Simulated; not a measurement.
In doubt: masses and optical values from hybrid runs of this build are listed as unsure, which bears on the screening that GW takes from such a start.

Rows from a G0W0 calculation on AsP (honeycomb bilayer) (G0W0 on HSE06, plane waves, PAW; PAW set soft_1; 3×3×1 mesh, 296 empty bands, screening to 52 eV, PAW set soft_1 files), in eV. Spin-orbit coupling is left out.

| row | k | band | start | Σx | Σc at the solution | Vxc |
| --- | --- | --- | --- | --- | --- | --- |
| A | Γ | v1 | -4.553 | -14.079 | 0.319 | -14.069 |
| B | (0.000, 0.333, 0.000) | c2 | -2.308 | -7.482 | -3.920 | -11.541 |
| C | Γ | c1 | -3.625 | -10.281 | -3.595 | -14.174 |
| D | (0.000, 0.333, 0.000) | v1 | -6.371 | -14.727 | 1.358 | -13.621 |
| E | (0.000, 0.333, 0.000) | c1 | -4.031 | -8.654 | -3.446 | -12.255 |
| F | Γ | c2 | -3.087 | -9.386 | -3.560 | -13.296 |

**Question.** Give the quasiparticle energies and the shift of each level.

The quasiparticle equation reads E = start + Σx + Σc(E) − Vxc.

| row | E (eV) | shift (eV) |
| --- | --- | --- |
| A | -4.245 | +0.308 |
| B | -2.169 | +0.139 |
| C | -3.328 | +0.297 |
| D | -6.119 | +0.252 |
| E | -3.876 | +0.155 |
| F | -2.738 | +0.349 |

The gap over the computed points goes from 0.52 eV to 0.37 eV.

Limits: not at the basis limit; coarse mesh for a sheet; no spin-orbit coupling.

Measured cost: 2.4 min on 4 threads of Arm Neoverse V1, shared host (G0W0, HSE06, AsP, 4 atoms, k-mesh 3×3×1, cutoff 420 eV, 296 empty bands, screening cutoff 52 eV, contour deformation).

[Runs of the session that timed out or met a known fault of the program may be left out.]

[Cells called generated may have been cut or substituted from an entry of the Crystallography Open Database or the Materials Project.]

[Hosts, paths, dates, database ids (printed as entryN), source tags and the programs' standing remarks are cut or masked in the printed files.]
